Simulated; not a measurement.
## ZrPbO3 (model cell, started as cubic perovskite with Zr in the octahedra), mode at Γ of 57.1i cm⁻¹, pattern of space group no. 46: energy from the parent against largest atomic shift, fitted and tested on a withheld row

System: ZrPbO3 (model cell, started as cubic perovskite with Zr in the octahedra), mode at Γ of 57.1i cm⁻¹, pattern of space group no. 46, 2 Pb, 2 Zr and 6 O in the cell. Cell as run: a = 5.759, b = 5.759, c = 5.759 Å, angles 119.9, 90.8, 119.2°, 10 atoms. From the study “ZrPbO3 in Imma, a phase reached by a soft mode: following an unstable mode”.

Method: DFT LDA, scalar-relativistic, plane waves, PAW; PAW set soft_1. Settings shared by all rows: cutoff 420 eV. Each path keeps the symmetry of its pattern, so a lower phase may lie along a pattern not tried. Spin-orbit coupling is left out, which can matter for the heavy elements here. The starting cell was built on a prototype and not taken from a measurement, so the phase need not exist.

Results; the value marked ? is withheld:

| largest atomic shift (Å) | energy from the parent (meV/atom) |
| --- | --- |
| 0 | 0.000 |
| 0.04 | -0.082 |
| 0.08 | ? |
| 0.14 | -0.862 |
| 0.22 | -1.539 |
| 0.32 | -0.830 |
| 0.45 | 8.005 |

Q: What energy from the parent should the row at largest atomic shift = 0.08 Å hold? Fit a suitable law to the other rows.

**Law.** Measured from the parent, where it is zero, the energy is expanded in even powers of the amplitude, as for a mode whose two signs are alike. In symbols, E = c2 u² + c4 u⁴ + c6 u⁶, with energy from the parent in meV/atom.

**Fit.** Least squares on 5 rows gives c2 = -51.9, c4 = 403.359 and c6 = 237.784.

| largest atomic shift (Å) | computed | fit | computed − fit |
| --- | --- | --- | --- |
| 0.04 | -0.082 | -0.0820 | 0.0000 |
| 0.14 | -0.862 | -0.8605 | -0.0015 |
| 0.22 | -1.539 | -1.5401 | 0.0011 |
| 0.32 | -0.830 | -0.8297 | -0.0003 |
| 0.45 | 8.005 | 8.0050 | 0.0000 |

The quadratic term is negative, so the parent is unstable along this mode; the fit's minimum lies at u = 0.247 Å, 1.61 meV/atom down.

**Prediction.** At largest atomic shift = 0.08 Å the law predicts -0.3156 meV/atom. The computed value is -0.316 meV/atom, within one unit of its last digit of the prediction. The row lies between fitted rows, so this is an interpolation. The miss is of the size of the rounding of the printed values.

Wall times in the study that this comes from, which may hold more runs than are used here (LDA, ZrPbO3, cutoff 420 eV), all on 4 threads of Arm Neoverse V1, shared host:

| run | atoms | k-mesh | q-mesh | runs | wall time |
| --- | --- | --- | --- | --- | --- |
| SCF | 5 | 4×4×4 | – | 1 | 0.86 s |
| cell relaxation | 5 | 8×8×8 | – | 2 | 3.1 to 9.2 s each |
| DFPT phonons | 5 | 8×8×8 | – | 1 | 78 s |
| cell relaxation | 5 | 12×12×12 | – | 1 | 7.1 s |
| DFPT phonons | 5 | 12×12×12 | – | 1 | 3.5 min |
| DFPT phonons | 5 | 12×12×12 | 4×4×4 | 1 | 40 min |
| SCF | 10 | 8×8×8 | – | 44 | 3.5 to 24 s each |
| cell relaxation | 10 | 8×8×8 | – | 8 | 17 s to 3 min each |
| DFPT phonons | 10 | 8×8×8 | – | 2 | 15 to 21 min each |
| cell relaxation | 10 | 6×6×6 | – | 2 | 8.7 to 20 s each |
| SCF | 20 | 6×6×6 | – | 8 | 17 to 19 s each |
| cell relaxation | 20 | 6×6×6 | – | 1 | 3.1 min |
| cell relaxation | 20 | 8×8×8 | – | 1 | 89 s |
| DFPT phonons | 10 | 6×6×6 | – | 1 | 9.1 min |

[Hosts, paths, dates, database ids (printed as entryN), source tags and the programs' standing remarks are cut or masked in the printed files.]
